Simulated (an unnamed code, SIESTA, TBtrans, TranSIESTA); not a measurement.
**two Ir(100) faces with their outer planes 3.9 Å apart: electron transport**

A study of how the conductance of two Ir(100) faces with their outer planes 3.9 Å apart changes with the level of theory. The current runs along the third cell vector; the first and last atoms are layers of the leads.

Method: PBE, numerical atomic orbitals (DZP), PseudoDojo norm-conserving files converted to PSML; other levels are named step by step, in the first sound run; inputs show where later runs differ, in SIESTA 5.4.2, TranSIESTA 5.4.2, TBtrans 5.4.2 and the unnamed code.

**1. The structure**

The cell holds 12 atoms: 12 Ir. Cell: a = 2.737 Å, b = 2.737 Å, c = 25.185 Å, α = 90.0°, β = 90.0°, γ = 90.0°. Regions: left electrode layer, 4 atoms (4 Ir); scattering region, 4 atoms (4 Ir); right electrode layer, 4 atoms (4 Ir). The structure's axis is c.

Coordinates:

```cif
data_structure
_symmetry_space_group_name_H-M 'P 1'
_symmetry_Int_Tables_number 1
_cell_length_a 2.7365
_cell_length_b 2.7365
_cell_length_c 25.1850
_cell_angle_alpha 90.000
_cell_angle_beta 90.000
_cell_angle_gamma 90.000
_cell_volume 188.60
loop_
_atom_site_label
_atom_site_type_symbol
_atom_site_fract_x
_atom_site_fract_y
_atom_site_fract_z
_atom_site_occupancy
Ir1 Ir 0.00000 0.00000 0.03842 1
Ir2 Ir 0.50000 0.50000 0.11525 1
Ir3 Ir 0.00000 0.00000 0.19208 1
Ir4 Ir 0.50000 0.50000 0.26891 1
Ir5 Ir 0.00000 0.00000 0.34574 1
Ir6 Ir 0.50000 0.50000 0.42257 1
Ir7 Ir 0.00000 0.00000 0.57743 1
Ir8 Ir 0.50000 0.50000 0.65426 1
Ir9 Ir 0.00000 0.00000 0.73109 1
Ir10 Ir 0.50000 0.50000 0.80792 1
Ir11 Ir 0.00000 0.00000 0.88475 1
Ir12 Ir 0.50000 0.50000 0.96158 1
```

**2. Bulk run of the lead**

First the electrode alone: a periodic run of one principal layer, saved for the self-energies. Its Fermi level is the reference for all that follows.

Input file ELEC.fdf:

```
SystemLabel ELEC
NumberOfAtoms 4
NumberOfSpecies 1
%block ChemicalSpeciesLabel
  1 77 Ir
%endblock ChemicalSpeciesLabel
LatticeConstant 1.0 Ang
%block LatticeVectors
  2.736503 0.000000 0.000000
  0.000000 2.736503 0.000000
  0.000000 0.000000 7.740000
%endblock LatticeVectors
AtomicCoordinatesFormat Ang
%block AtomicCoordinatesAndAtomicSpecies
  0.000000 0.000000 0.967500 1
  1.368252 1.368252 2.902500 1
  0.000000 0.000000 4.837500 1
  1.368252 1.368252 6.772500 1
%endblock AtomicCoordinatesAndAtomicSpecies
XC.Functional GGA
XC.Authors PBE
PAO.BasisSize DZP
PAO.EnergyShift 0.01 Ry
PAO.SplitNorm 0.15
Mesh.Cutoff 300 Ry
ElectronicTemperature 300 K
Spin non-polarized
MaxSCFIterations 200
SCF.MustConverge true
SCF.DM.Tolerance 0.0001
SCF.H.Tolerance 0.001 eV
SCF.Mixer.Method Pulay
SCF.Mixer.Weight 0.05
SCF.Mixer.History 10
WriteMullikenPop 1
%block kgrid.MonkhorstPack
  10 0 0 0.0
  0 10 0 0.0
  0 0 12 0.0
%endblock kgrid.MonkhorstPack
Diag.ParallelOverK true
TS.HS.Save true
TS.DE.Save true
```

On the command line:

```
> OMP_NUM_THREADS=1 mpirun -n 4 siesta ELEC.fdf > dzp.lead.out
```

The program printed:

```text
[set-up: chosen lines alone; mixer, timer, moment and ruler lines and repeats of a warning are left out throughout]
                           *  WELCOME TO SIESTA  *
reinit: Reading from file ELEC.fdf
reinit: System Label: ELEC
Semicore shell(s) with  8 electrons included in the valence for Ir
%block PAO.Basis                 # Define Basis set
# WARNING: This information might be incomplete!
Ir                    5                    # Species label, number of l-shells
 n=5   0   1                         # n, l, Nzeta
   2.552
   1.000
 n=6   0   2                         # n, l, Nzeta
   5.960      4.325
   1.000      1.000
 n=5   1   1                         # n, l, Nzeta
   3.009
   1.000
 n=6   1   1                         # n, l, Nzeta
   5.960
   1.000
 n=5   2   2                         # n, l, Nzeta
   4.830      3.273
   1.000      1.000
%endblock PAO.Basis
siesta: System type = bulk
initatomlists: Number of atoms, orbitals, and projectors:      4    76   128
redata: Spin configuration                          = none
redata: Mesh Cutoff                                 =   300.0000 Ry
redata: Max. number of SCF Iter                     =      200
Total number of electrons:    68.000000
siesta: k-grid: Number of k-points = 660
Attempting to read DM from file... Failed...
InitMesh: MESH = 30 x 30 x 90 = 81000
InitMesh: Mesh cutoff (required, used) =   300.000   332.164 Ry
[...]
iscf     Eharris(eV)        E_KS(eV)     FreeEng(eV)     dDmax    Ef(eV) dHmax(eV)
   scf:    1   -12601.158330   -12523.046678   -12523.052631  1.847094  0.720725  8.625187
   scf:    2   -12525.442829   -12524.259166   -12524.265096  0.062214  0.532031  7.823902
   scf:    3   -12532.527719   -12529.771953   -12529.779917  0.583396 -1.347744  0.093599
   scf:    4   -12529.776666   -12529.775444   -12529.783326  0.013211 -1.295504  0.214638
   scf:    5   -12529.782070   -12529.778913   -12529.787027  0.020037 -1.317840  0.014575
   scf:    6   -12529.778725   -12529.778833   -12529.786940  0.001241 -1.313938  0.032857
   scf:    7   -12529.778987   -12529.778929   -12529.787034  0.002533 -1.322935  0.004327
mix: Pulay -- inversion failed, > SVD [rank/size] 4 / 6
   scf:    8   -12529.778929   -12529.778929   -12529.787034  0.000047 -1.323081  0.003937
   scf:    9   -12529.778929   -12529.778929   -12529.787034  0.000033 -1.323178  0.003706
   scf:   10   -12529.778928   -12529.778929   -12529.787034  0.000031 -1.323270  0.003487
   scf:   11   -12529.778928   -12529.778928   -12529.787034  0.000030 -1.323358  0.003279
   scf:   12   -12529.778930   -12529.778929   -12529.787034  0.000424 -1.324586  0.000431
   scf:   13   -12529.778924   -12529.778927   -12529.787035  0.000067 -1.324814  0.000237
SCF Convergence by DM+H criterion
max |DM_out - DM_in|         :     0.0000666702
max |H_out - H_in|      (eV) :     0.0002370957
SCF cycle converged after 13 iterations
[...]
siesta: E_KS(eV) =           -12529.7789
[...]
Max    0.004211    constrained
[...]
siesta: Final energy (eV):
siesta:  Band Struct. =   -2172.976314
siesta:       Kinetic =    3496.136585
siesta:       Hartree =    1615.986681
siesta:         Edftu =       0.000000
siesta:       Eso     =       0.000000
siesta:    Ext. field =       0.000000
siesta:         Exch. =   -2228.633780
siesta:         Corr. =    -148.834279
siesta:     Bulk bias =       0.000000
siesta:   Exch.-corr. =   -2377.468058
siesta:  Ion-electron =   -7206.235907
siesta:       Ion-ion =   -8058.198227
siesta:       Ekinion =       0.000000
siesta: D3 dispersion =       0.000000
siesta:         Total =  -12529.778927
siesta:         Fermi =      -1.324814
[...]
WARNING: BASIS_ENTHALPY and BASIS_HARRIS_ENTHALPY files are deprecated. They will be removed in future releases.
[...]
Mulliken Atomic Populations:
Atom #   charge [q] valence [e]  Species
     1     0.000002   16.999998  Ir
     2    -0.000002   17.000002  Ir
     3     0.000002   16.999998  Ir
     4    -0.000002   17.000002  Ir
--------------------
 Total    -0.000000
[...]
Job completed
Job completed
```

Run time: 16 s. Hardware: 4 MPI ranks of Arm Neoverse V2, shared host; peak memory 0.67 GiB.

Numbers from this step:

```
free energy                                    : -12529.7870 eV
Fermi energy                                   : -1.325 eV
orbitals                                       : 76
largest coupling past the next principal layer : 0 eV
```

SIESTA lists orbital radii in bohr. The longest on the lead's atoms, 5.96 bohr, is 3.15 Å, so two such orbitals overlap up to 6.31 Å; the nearest atoms of layers two apart are 9.87 Å apart. The projectors of the pseudopotentials let the Hamiltonian reach a little farther than the overlap.

A principal layer may touch only the next one. The stored Hamiltonian has no element past the next layer.

**3. Self-consistent junction, 0 V, case PBE, DZP**

This step: PBE, numerical atomic orbitals (DZP), PseudoDojo norm-conserving files converted to PSML; open system by non-equilibrium Green functions (TranSIESTA 5.4.2).

Now the junction itself. A periodic cycle gives a start, then the density is found from Green functions with open boundaries, summed on a complex contour that starts below the deepest valence shell.

Input file DEV.fdf:

```
SystemLabel DEV
NumberOfAtoms 12
NumberOfSpecies 1
%block ChemicalSpeciesLabel
  1 77 Ir
%endblock ChemicalSpeciesLabel
LatticeConstant 1.0 Ang
%block LatticeVectors
  2.736503 0.000000 0.000000
  0.000000 2.736503 0.000000
  0.000000 0.000000 25.185000
%endblock LatticeVectors
AtomicCoordinatesFormat Ang
%block AtomicCoordinatesAndAtomicSpecies
  0.000000 0.000000 0.967500 1
  1.368252 1.368252 2.902500 1
  0.000000 0.000000 4.837500 1
  1.368252 1.368252 6.772500 1
  0.000000 0.000000 8.707500 1
  1.368252 1.368252 10.642500 1
  0.000000 0.000000 14.542500 1
  1.368252 1.368252 16.477500 1
  0.000000 0.000000 18.412500 1
  1.368252 1.368252 20.347500 1
  0.000000 0.000000 22.282500 1
  1.368252 1.368252 24.217500 1
%endblock AtomicCoordinatesAndAtomicSpecies
XC.Functional GGA
XC.Authors PBE
PAO.BasisSize DZP
PAO.EnergyShift 0.01 Ry
PAO.SplitNorm 0.15
Mesh.Cutoff 300 Ry
ElectronicTemperature 300 K
Spin non-polarized
MaxSCFIterations 200
SCF.MustConverge true
SCF.DM.Tolerance 0.002
SCF.H.Tolerance 0.03 eV
TS.SCF.DM.Tolerance 0.0001
TS.SCF.H.Tolerance 2.205e-04 Ry
SCF.Mixer.Method Pulay
SCF.Mixer.Weight 0.05
SCF.Mixer.History 10
WriteMullikenPop 1
%block kgrid.MonkhorstPack
  10 0 0 0.0
  0 10 0 0.0
  0 0 2 0.0
%endblock kgrid.MonkhorstPack
%block TS.Elecs
  Left
  Right
%endblock TS.Elecs
%block TS.Elec.Left
  HS ELEC.TSHS
  DM-init bulk
  chemical-potential Left
  semi-inf-direction -A3
  electrode-position 1
  bulk true
  Eta 0.0001 eV
  Out-of-core true
  tbt.Out-of-core false
%endblock TS.Elec.Left
%block TS.Elec.Right
  HS ELEC.TSHS
  DM-init bulk
  chemical-potential Right
  semi-inf-direction +A3
  electrode-position end -1
  bulk true
  Eta 0.0001 eV
  Out-of-core true
  tbt.Out-of-core false
%endblock TS.Elec.Right
%block TS.ChemPots
  Left
  Right
%endblock TS.ChemPots
%block TS.ChemPot.Left
  mu V/2
  contour.eq
    begin
      C-Left
      T-Left
    end
%endblock TS.ChemPot.Left
%block TS.Contour.C-Left
  part circle
  from -120.0 eV + V/2 to -10 kT + V/2
  points 40
  method g-legendre
%endblock TS.Contour.C-Left
%block TS.Contour.T-Left
  part tail
  from prev to inf
  points 10
  method g-fermi
%endblock TS.Contour.T-Left
%block TS.ChemPot.Right
  mu -V/2
  contour.eq
    begin
      C-Right
      T-Right
    end
%endblock TS.ChemPot.Right
%block TS.Contour.C-Right
  part circle
  from -120.0 eV - V/2 to -10 kT - V/2
  points 40
  method g-legendre
%endblock TS.Contour.C-Right
%block TS.Contour.T-Right
  part tail
  from prev to inf
  points 10
  method g-fermi
%endblock TS.Contour.T-Right
TS.Elecs.Neglect.Principal true
TS.Contours.Eq.Pole 2.5 eV
%block TS.Contours.nEq
  neq
%endblock TS.Contours.nEq
%block TS.Contour.nEq.neq
  part line
  from -|V|/2 - 5 kT to |V|/2 + 5 kT
  delta 0.02 eV
  method mid-rule
%endblock TS.Contour.nEq.neq
Diag.ParallelOverK true
SaveElectrostaticPotential true
DM.UseSaveDM true
SolutionMethod transiesta
TS.Voltage 0 eV
TS.SCF.dQ.Converge false
TS.Contours.nEq.Eta 0.005 eV
```

On the command line:

```
> OMP_NUM_THREADS=1 mpirun -n 4 siesta DEV.fdf > dzp.scf0.out
```

The program printed:

```text
[set-up: chosen lines alone; mixer, timer, moment and ruler lines and repeats of a warning are left out throughout]
                           *  WELCOME TO SIESTA  *
reinit: Reading from file DEV.fdf
reinit: System Label: DEV
Semicore shell(s) with  8 electrons included in the valence for Ir
# WARNING: This information might be incomplete!
siesta: System type = bulk
initatomlists: Number of atoms, orbitals, and projectors:     12   228   384
redata: Spin configuration                          = none
redata: Mesh Cutoff                                 =   300.0000 Ry
redata: Max. number of SCF Iter                     =      200
Total number of electrons:   204.000000
siesta: k-grid: Number of k-points = 116
Electrode: Left has very few k-points in the semi-infinite direction, at least 20 is recommended.
ts: Voltage                                         =    0.0000 Volts
ts: Electronic temperature                          =  300.000000 K
ts: Solution method                                 =    BTD
ts:           >> Electrodes <<
ts: >> Left
ts:   Semi-infinite direction for electrode         = negative wrt. E3
ts:   Chemical shift                                =    0.000000 eV
ts:   Electronic temperature                        =  300.000000 K
ts:   Bulk H, S in electrode region                 =    T
ts: >> Right
ts:   Semi-infinite direction for electrode         = positive wrt. E3
ts:   Chemical shift                                =    0.000000 eV
ts:   Electronic temperature                        =  300.000000 K
ts:   Bulk H, S in electrode region                 =    T
ts:            >> Residual contour <<
ts:    Number of poles                              =   16
ts:          >> Equilibrium contour <<
 Left principal cell is perfect!
 Right principal cell is perfect!
Attempting to read DM, EDM from TSDE file... Failed...
Attempting to read DM from file... Failed...
transiesta: Initialization run using siesta
InitMesh: MESH = 30 x 30 x 270 = 243000
InitMesh: Mesh cutoff (required, used) =   300.000   317.648 Ry
[...]
iscf     Eharris(eV)        E_KS(eV)     FreeEng(eV)     dDmax    Ef(eV) dHmax(eV)
   scf:    1   -37430.040336   -37442.244552   -37442.272152  1.896085  0.427576144.186604
   scf:    2   -18806.664127   -31827.944572   -31827.965637  1.832718  3.879307**********
   scf:    3   -38752.163477   -37475.187381   -37475.221577  1.253292  0.668598147.815558
   scf:    4   -37587.441724   -37569.419325   -37569.444846  0.221481  0.366238 23.840443
   scf:    5   -37569.787300   -37570.209340   -37570.236369  0.140045  0.152336 37.953047
   scf:    6   -37549.206800   -37574.954756   -37574.977810  0.472158 -1.593493 47.628095
   scf:    7   -37332.274393   -37518.168506   -37518.200780  0.217267 -1.092420127.692518
   scf:    8   -37438.814149   -37562.809719   -37562.833448  0.295741 -2.233337 74.685639
   scf:    9   -37568.816449   -37565.873763   -37565.897241  0.006715 -2.211499 69.508737
   scf:   10   -37538.375852   -37578.238067   -37578.273063  0.144404 -1.747248 42.092433
   scf:   11   -37572.791926   -37582.316422   -37582.345681  0.107739 -2.078622 14.184849
   scf:   12   -37584.379667   -37585.052349   -37585.080613  0.061154 -2.034867 14.925504
   scf:   13   -37586.474808   -37585.919781   -37585.949028  0.014012 -1.990174  6.939665
   scf:   14   -37585.824527   -37586.116989   -37586.147747  0.014146 -1.948620  3.307132
   scf:   15   -37586.160808   -37586.163472   -37586.193752  0.003843 -1.959276  0.134959
   scf:   16   -37586.155867   -37586.161841   -37586.192325  0.002790 -1.951202  0.926550
   scf:   17   -37586.166403   -37586.165902   -37586.196359  0.002996 -1.951615  0.034236
   scf:   18   -37586.165273   -37586.165736   -37586.196255  0.001521 -1.951927  0.246620
   scf:   19   -37586.165917   -37586.165994   -37586.196483  0.000477 -1.953349  0.057871
   scf:   20   -37586.166003   -37586.166003   -37586.196501  0.000242 -1.953747  0.018895
SCF Convergence by DM+H criterion
max |DM_out - DM_in|         :     0.0002418127
max |H_out - H_in|      (eV) :     0.0188950998
SCF cycle converged after 20 iterations
[...]
*  WELCOME TO TRANSIESTA  *
[...]
transiesta: Initializing bulk DM in electrodes.
[...]
transiesta: Charge distribution, target =    204.00000
Total charge                  [Q]  :    203.97940
Device                        [D]  :     67.27913
Left                          [E1] :    67.29225
Left                 / device [C1] :     0.70401
Right                         [E2] :    67.29225
Right                / device [C2] :     0.70401
Other                         [O]  :      0.70775
Excess charge                [dQ]  : -2.05997E-02
ts-q:         D        E1        C1        E2        C2         dQ
ts-q:    67.169    67.292     0.652    67.292     0.660 -0.227E+00
[...]
iscf     Eharris(eV)        E_KS(eV)     FreeEng(eV)     dDmax    Ef(eV) dHmax(eV)
ts-scf:    1   -45831.454223   -45834.708872   -45834.708872  0.026459 -1.953747  7.039663
ts-q:    68.953    67.292     0.959    67.292     0.940  0.214E+01
ts-scf:    2   -45676.979004   -45821.170226   -45821.170226  0.157687 -1.953747 79.998740
ts-q:    67.245    67.292     0.745    67.292     0.723  0.555E-02
ts-scf:    3   -45822.534941   -45837.985426   -45837.985426  0.136112 -1.953747  2.518252
ts-q:    67.273    67.292     0.715    67.292     0.735  0.158E-01
ts-scf:    4   -45837.346077   -45837.719174   -45837.719174  0.014539 -1.953747  1.488635
ts-q:    67.291    67.292     0.717    67.292     0.716  0.166E-01
ts-scf:    5   -45837.121106   -45837.437154   -45837.437154  0.009504 -1.953747  0.462920
ts-q:    67.286    67.292     0.712    67.292     0.712  0.266E-02
ts-scf:    6   -45837.046833   -45837.244328   -45837.244328  0.002489 -1.953747  0.083876
ts-q:    67.286    67.292     0.712    67.292     0.712  0.131E-02
ts-scf:    7   -45837.183277   -45837.214000   -45837.214000  0.000260 -1.953747  0.037875
ts-q:    67.287    67.292     0.711    67.292     0.711  0.163E-02
ts-scf:    8   -45837.007266   -45837.110604   -45837.110604  0.001517 -1.953747  0.022356
ts-q:    67.288    67.292     0.712    67.292     0.712  0.339E-02
ts-scf:    9   -45837.140524   -45837.125351   -45837.125351  0.000480 -1.953747  0.065890
ts-q:    67.286    67.292     0.709    67.292     0.709 -0.293E-02
ts-scf:   10   -45836.943427   -45837.035560   -45837.035560  0.001190 -1.953747  0.101148
mix: Pulay -- inversion failed, > SVD [rank/size] 4 / 9
ts-q:    67.288    67.292     0.711    67.292     0.711  0.119E-02
ts-scf:   11   -45837.154735   -45837.094611   -45837.094611  0.000731 -1.953747  0.013755
ts-q:    67.287    67.292     0.711    67.292     0.711  0.745E-03
ts-scf:   12   -45837.114773   -45837.104757   -45837.104757  0.000234 -1.953747  0.010740
ts-q:    67.287    67.292     0.711    67.292     0.711  0.853E-03
ts-scf:   13   -45837.108517   -45837.106622   -45837.106622  0.000056 -1.953747  0.002015
SCF Convergence by DM+H criterion
max |DM_out - DM_in|         :     0.0000561502
max |H_out - H_in|      (eV) :     0.0020154277
     Q(TS) - Q(dev)          :     0.0008531371
SCF cycle converged after 13 iterations
[...]
siesta: E_KS(eV) =           -37586.1875
[...]
Max    0.828642    constrained
[...]
Max    0.828642    constrained
[...]
transiesta: Charge distribution, target =    204.00000
Total charge                  [Q]  :    204.00085
Device                        [D]  :     67.28721
Left                          [E1] :    67.29225
Left                 / device [C1] :     0.71071
Right                         [E2] :    67.29225
Right                / device [C2] :     0.71069
Other                         [O]  :      0.70775
Excess charge                [dQ]  :  8.53137E-04
[...]
siesta: Final energy (eV):
siesta:  Band Struct. =   -6615.119754
siesta:       Kinetic =   10487.422468
siesta:       Hartree =   11337.142790
siesta:         Edftu =       0.000000
siesta:       Eso     =       0.000000
siesta:    Ext. field =       0.000000
siesta:         Exch. =   -6683.071714
siesta:         Corr. =    -444.968804
siesta:     Bulk bias =       0.000000
siesta:   Exch.-corr. =   -7128.040518
siesta:  Ion-electron =  -34698.296303
siesta:       Ion-ion =  -17584.415965
siesta:       Ekinion =       0.000000
siesta: D3 dispersion =       0.000000
siesta:         Total =  -37586.187528
ts:         E-dN  =       0.000000
ts:     Band Stru =   -2180.768124
ts:       Kinetic =    3509.061527
ts:      Ion-elec =  -35970.854456
ts:         Total =  -45837.106622
siesta:         Fermi =      -1.953747
siesta: Atomic forces (eV/Ang):
siesta:      1    0.000005    0.000005   -0.005329
siesta:      2   -0.000003   -0.000003    0.006059
siesta:      3    0.000005    0.000005   -0.014710
siesta:      4   -0.000004   -0.000004    0.142232
siesta:      5    0.000005    0.000005    0.828136
siesta:      6   -0.000002   -0.000002    0.131539
siesta:      7    0.000003    0.000003   -0.131745
siesta:      8   -0.000004   -0.000004   -0.828642
siesta:      9    0.000005    0.000005   -0.141903
siesta:     10   -0.000004   -0.000004    0.014844
siesta:     11    0.000005    0.000005   -0.005934
siesta:     12   -0.000004   -0.000004    0.005454
siesta: ----------------------------------------
siesta:    Tot    0.000004    0.000004    0.000001
[...]
WARNING: BASIS_ENTHALPY and BASIS_HARRIS_ENTHALPY files are deprecated. They will be removed in future releases.
[...]
Mulliken Atomic Populations:
Atom #   charge [q] valence [e]  Species
     1     0.000002   16.999998  Ir
     2    -0.000002   17.000002  Ir
     3     0.000843   16.999157  Ir
     4    -0.002324   17.002324  Ir
     5    -0.044381   17.044381  Ir
     6     0.045421   16.954579  Ir
     7     0.045418   16.954582  Ir
     8    -0.044362   17.044362  Ir
     9    -0.002309   17.002309  Ir
    10     0.000840   16.999160  Ir
    11     0.000002   16.999998  Ir
    12    -0.000002   17.000002  Ir
--------------------
 Total    -0.000853
[...]
Job completed
Job completed
```

The job ended after 93 s (4 MPI ranks; peak memory 0.84 GiB).

This step gave:

| Quantity | Value |
| --- | --- |
| orbitals | 228 |
| excess charge of the open region | 8.53e-4 e |

The open region is not held to a fixed charge; it ends 8.5e-4 electron over neutrality, which is small.

(Part 1 of 4 ends here.)

[Logs are printed without paths, hosts, clocks, repeated set-up lines and the standing remarks that a program may print on its own settings, such as how far it seeks lower states.]

[Hosts, paths, dates, database ids (printed as entryN), source tags and the programs' standing remarks are cut or masked in the printed files.]

[The hand estimate by Mott's formula is printed only where it lies within 25 % of the full integral.]
